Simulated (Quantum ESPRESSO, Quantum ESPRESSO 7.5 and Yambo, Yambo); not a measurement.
## Quasiparticle gap of BaIBr (1T monolayer (Janus)) in Yambo

Aim: the G0W0 gap of BaIBr (1T monolayer (Janus)) on PBE, step by step.

Calculated with Quantum ESPRESSO 7.5 and Yambo 5.3.0; PBE and many-body steps on it, plane waves.

Most raw output is cut from this account.

**1. Set-up**

The cell holds 3 atoms: 1 Ba, 1 Br and 1 I. Cell: a = 5.066 Å, b = 5.066 Å, c = 17.000 Å, α = 90.0°, β = 90.0°, γ = 120.0°. Vacuum lies along c.

The structure was relaxed with PBE. The runs that relaxed it are not among those shown. Spin-orbit coupling is left out unless a step names it.

**2. Ground state**

This step: Quantum ESPRESSO 7.5; DFT, PBE, plane waves, norm-conserving pseudopotentials.

The ground-state density comes first.

The input, pw.in:

```
&control
  calculation = 'scf'
  prefix = 'x'
  outdir = 'o'
  pseudo_dir = 'pseudo'
/
&system
  ibrav = 0
  nat = 3
  ntyp = 3
  ecutwfc = 76.0
  nbnd = 31
  force_symmorphic = .true.
/
&electrons
  conv_thr = 1e-10
  electron_maxstep = 80
  mixing_beta = 0.5
/
ATOMIC_SPECIES
  Ba 137.33 Ba.upf
  Br 79.904 Br.upf
  I 126.9 I.upf
CELL_PARAMETERS angstrom
  5.0656416048 -0.0000000002 0.0000000000
  -2.5328208022 4.3869743163 0.0000000000
  0.0000000000 0.0000000000 17.0000000000
ATOMIC_POSITIONS crystal
  Ba 0.0000000000 0.0000000000 0.5079874814
  Br 0.3333333333 0.6666666667 0.5940382763
  I 0.6666666667 0.3333333333 0.3979742423
K_POINTS automatic
  9 9 1 0 0 0
```

The run is started by

```bash
OMP_NUM_THREADS=1 mpirun -n 4 pw.x -nk 4 -in pw.in > pw.out
```

Run time: 63 s. Hardware: 4 MPI ranks of Arm Neoverse V1, shared host; peak memory 1.1 GiB.

This step gave:

```yaml
total_energy: -12962.1433 eV
gap: 4.514 eV
k_of_the_valence_top: 0, 0, 0
k_of_the_conduction_bottom: 0, 0.4444, 0
least_direct_gap: 4.590 eV
```

The gap is indirect, with the least direct gap 0.08 eV higher.

**3. Bands along the symmetry lines**

Levels along a band path, at the cheap level, show where the edges lie and whether the meshes to come will hold them.

The input, pw.in:

```
&control
  calculation = 'bands'
  prefix = 'x'
  outdir = 'o'
  pseudo_dir = 'pseudo'
/
&system
  ibrav = 0
  nat = 3
  ntyp = 3
  ecutwfc = 76.0
  nbnd = 32
  force_symmorphic = .true.
/
&electrons
  conv_thr = 1e-9
  electron_maxstep = 80
  diago_full_acc = .true.
  diago_thr_init = 5e-6
/
ATOMIC_SPECIES
  Ba 137.33 Ba.upf
  Br 79.904 Br.upf
  I 126.9 I.upf
CELL_PARAMETERS angstrom
  5.0656416048 -0.0000000002 0.0000000000
  -2.5328208022 4.3869743163 0.0000000000
  0.0000000000 0.0000000000 17.0000000000
ATOMIC_POSITIONS crystal
  Ba 0.0000000000 0.0000000000 0.5079874814
  Br 0.3333333333 0.6666666667 0.5940382763
  I 0.6666666667 0.3333333333 0.3979742423
K_POINTS crystal
  25
  0.00000000 0.00000000 0.00000000 1
  0.06250000 0.00000000 0.00000000 1
  0.12500000 0.00000000 0.00000000 1
  0.18750000 0.00000000 0.00000000 1
  0.25000000 0.00000000 0.00000000 1
  0.31250000 0.00000000 0.00000000 1
  0.37500000 0.00000000 0.00000000 1
  0.43750000 0.00000000 0.00000000 1
  0.50000000 0.00000000 0.00000000 1
  0.47916667 0.04166667 0.00000000 1
  0.45833333 0.08333333 0.00000000 1
  0.43750000 0.12500000 0.00000000 1
  0.41666666 0.16666666 0.00000000 1
  0.39583333 0.20833333 0.00000000 1
  0.37500000 0.25000000 0.00000000 1
  0.35416666 0.29166666 0.00000000 1
  0.33333333 0.33333333 0.00000000 1
  0.29166666 0.29166666 0.00000000 1
  0.25000000 0.25000000 0.00000000 1
  0.20833333 0.20833333 0.00000000 1
  0.16666666 0.16666666 0.00000000 1
  0.12500000 0.12500000 0.00000000 1
  0.08333333 0.08333333 0.00000000 1
  0.04166667 0.04166667 0.00000000 1
  0.00000000 0.00000000 0.00000000 1
```

Elapsed: 41 s, on 4 MPI ranks; peak memory 0.85 GiB; 2.7 min of CPU time.

Numbers from this step:

| Quantity | Value |
| --- | --- |
| gap | 4.504 eV |
| k of the valence top | 0, 0, 0 |
| k of the conduction bottom | 0.5, 0, 0 |
| least direct gap | 4.590 eV |

The gap is 4.504 eV, −0.010 eV from the run before at this level.

The electronic bands at the labelled points (eV, zero at the top of the highest filled band):

```
  point  band 23  band 24  band 25  band 26  band 27  band 28  band 29  band 30
      Γ    -1.23    -0.14     0.00     0.00     4.59     5.00     5.00     5.57
halfway    -1.10    -0.38    -0.11    -0.04     4.67     5.39     5.52     5.66
      M    -0.92    -0.45    -0.19    -0.16     4.50     5.68     6.16     6.43
halfway    -0.91    -0.44    -0.30    -0.16     4.76     5.50     5.82     6.47
      K    -0.91    -0.49    -0.29    -0.21     5.18     5.21     5.62     6.38
halfway    -1.06    -0.41    -0.18    -0.04     4.87     5.14     5.63     5.90
      Γ    -1.23    -0.14     0.00     0.00     4.59     5.00     5.00     5.57
```

**4. Empty states on the mesh, 6×6×1 mesh, 114 bands**

The sums over transitions need many empty states on a uniform mesh; this step solves for them.

The input, pw.in:

```
&control
  calculation = 'nscf'
  prefix = 'x'
  outdir = 'o'
  pseudo_dir = 'pseudo'
/
&system
  ibrav = 0
  nat = 3
  ntyp = 3
  ecutwfc = 76.0
  nbnd = 114
  force_symmorphic = .true.
/
&electrons
  conv_thr = 1e-9
  electron_maxstep = 80
  diago_full_acc = .true.
  diago_thr_init = 5e-6
/
ATOMIC_SPECIES
  Ba 137.33 Ba.upf
  Br 79.904 Br.upf
  I 126.9 I.upf
CELL_PARAMETERS angstrom
  5.0656416048 -0.0000000002 0.0000000000
  -2.5328208022 4.3869743163 0.0000000000
  0.0000000000 0.0000000000 17.0000000000
ATOMIC_POSITIONS crystal
  Ba 0.0000000000 0.0000000000 0.5079874814
  Br 0.3333333333 0.6666666667 0.5940382763
  I 0.6666666667 0.3333333333 0.3979742423
K_POINTS automatic
  6 6 1 0 0 0
```

Wall time 93 s (4 MPI ranks); peak memory 1.6 GiB.

This step gave:

- gap: 4.504 eV
- k of the valence top: 0, 0, 0
- k of the conduction bottom: 0, -0.5, 0
- least direct gap: 4.590 eV
- k points computed: 7
- lowest point of the top converged band, above the valence top: 24.44 eV

On this mesh the gap is 4.504 eV.

**5. Conversion and set-up**

This step: Yambo 5.3.0; conversion and set-up on PBE, plane waves, norm-conserving pseudopotentials.

The states are converted to the many-body program's format and the q mesh is built.

The run is started by

```bash
(cd o/x.save; p2y > p2y.log; mv SAVE ../..); yambo > setup.log
```

**6. Screening and self-energy, 6×6×1 mesh, 114 bands, screening to 68 eV**

G0W0 replaces the xc potential by the self-energy, built once from these orbitals. Only a window of levels is corrected, while the sums run over the empty bands that the input names.

This step: G0W0 on PBE, plane waves, norm-conserving pseudopotentials.

The input, gw1.in:

```
HF_and_locXC
gw0
dyson
ppa
em1d
rim_cut
rim_w
RandQpts= 3000000
RandGvec= 100 RL
CUTGeo= "slab z"
RandGvecW= 9 RL
EXXRLvcs= 76 Ry
VXCRLvcs= 304 Ry
Chimod= "HARTREE"
% BndsRnXp
 1 | 114 |
%
NGsBlkXp= 5 Ry
% LongDrXp
 1 | 1 | 0 |
%
% GbndRnge
 1 | 114 |
%
DysSolver= "n"
ExtendOut
PPAPntXp= 27.21138 eV
% QPkrange
 1 | 1 | 25 | 28 |
 4 | 4 | 25 | 28 |
%
```

The run is started by

```bash
OMP_NUM_THREADS=1 mpirun -n 4 yambo -F gw1.in -J gw1 -C gw1 > gw1.log
```

Numbers from this step:

* G0W0 gap on the points computed: 7.064 eV
* starting gap on the mesh: 4.504 eV
* k of the valence top: 0, 0, 0
* k of the conduction bottom: 0, 0, 0
* least direct G0W0 gap on the computed points: 7.064 eV
* Z at the valence top: 0.8344
* Z at the conduction bottom: 0.8814

The gap on the mesh goes from 4.50 eV to 7.06 eV, a correction of +2.56 eV.

Limits: finite bands, cutoff and mesh; no spin-orbit coupling. v1 is the top filled band, c1 the lowest empty one. The levels before and after the correction (eV, zero at the valence-band top of each column):

```
           conduction bottom  valence top
Kohn-Sham               4.50         0.00
     G0W0               7.06         0.00
```

```
             level  energy (eV)
Kohn-Sham  Γ v2-v1        0.000
Kohn-Sham     Γ c1        4.590
Kohn-Sham     Γ c2        4.999
     G0W0  Γ v2-v1        0.000
     G0W0     Γ c1        7.064
     G0W0     Γ c2        8.179
```

**7. Where the time went**

Times are wall times on the hardware named with each run. The host was busy with other work, so they are no guide to cost.

```
                          step     time  memory (GiB)
                  ground state     63 s           1.1
bands along the symmetry lines     41 s          0.85
      empty states on the mesh     93 s           1.6
```

**8. What came out**

* PBE gap: 4.50 eV, indirect
* G0W0 gap on the mesh: 7.06 eV
* GW settings: 6×6×1 mesh, 114 bands, screening to 68 eV, Godby-Needs plasmon pole
* known limits: not at the basis limit; no spin-orbit coupling

**Reading.** G0W0 moves the gap on the mesh from 4.50 eV to 7.06 eV (+2.56 eV), with Z of 0.83 and 0.88 at the edges. Only 2 of the mesh's irreducible points were corrected, so a valley elsewhere could overtake. The dearest step here is «screening and self-energy». Bands and cutoff are finite, so the gap is not at the basis limit. The miss can reach some tenths of an eV and take either sign; the mesh is an error of its own. In the G0W0 run levels were corrected at 2 k points alone, so a gap called «on the mesh» is the least over those, and an edge elsewhere would be missed. The many-body steps are scalar-relativistic: spin-orbit coupling is not in them.

[Paths, hosts, dates, memory and timing lines, banners, echoed tables and standing remarks are left out of the program output.]

[Logs are printed without paths, hosts, clocks, repeated set-up lines and the standing remarks that a program may print on its own settings, such as how far it seeks lower states.]

[Runs of the session that timed out or met a known fault of the program may be left out.]

[Hosts, paths, dates, database ids (printed as entryN), source tags and the programs' standing remarks are cut or masked in the printed files.]
